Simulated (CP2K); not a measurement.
Two runs for the N K edge of pyrazole. Run A: CP2K XAS_TDP, all-electron GAPW, PBEh(45%), aug-cc-pVDZ, TDA, no relativity. Run B differs in one setting.

First lines with a strength over 0.0015. A:

```tsv
atom	energy (eV)	states	strength, one atom
N3 (bonded to C and N)	396.11	1	0.0512
	399.35	1	0.0042
	400.15	1	0.0040
	400.34	1	0.0037
	400.67	1	0.0116
N4 (bonded to C, N and H)	398.29	1	0.0358
	399.86	1	0.0155
	402.38	1	0.0049
	402.44	1	0.0030
	402.71	1	0.0042
```

B:

```tsv
atom	energy (eV)	states	strength, one atom
N3 (bonded to C and N)	401.00	1	0.0505
	404.24	1	0.0041
	405.04	1	0.0039
	405.23	1	0.0037
	405.56	1	0.0115
N4 (bonded to C, N and H)	403.06	1	0.0354
	404.63	1	0.0154
	407.16	1	0.0048
	407.21	1	0.0030
	407.49	1	0.0042
```

Question: Which was it: the functional, the basis, GW2X switched on, scalar relativity switched on?

GW2X switched on. GW2X shifts an atom's lines together and keeps their spacings. Against PBEh(45%) in aug-cc-pVDZ, the leading lines move by +4.89 eV (N3, to 401.00) and +4.77 eV (N4, to 403.06).

Measured cost of the runs behind these results (CP2K, core-level spectrum, PBEh(45%), all-electron, C3H4N2, 9 atoms, basis aug-cc-pVDZ): 2 runs, 12 to 33 s each, on 4 threads of Arm Neoverse V2, shared host.

[Banner, clock and machine lines of the logs are left out without a mark of their own.]

[Logs are printed without paths, hosts, clocks, repeated set-up lines and the standing remarks that a program may print on its own settings, such as how far it seeks lower states.]

[Hosts, paths, dates, database ids (printed as entryN), source tags and the programs' standing remarks are cut or masked in the printed files.]
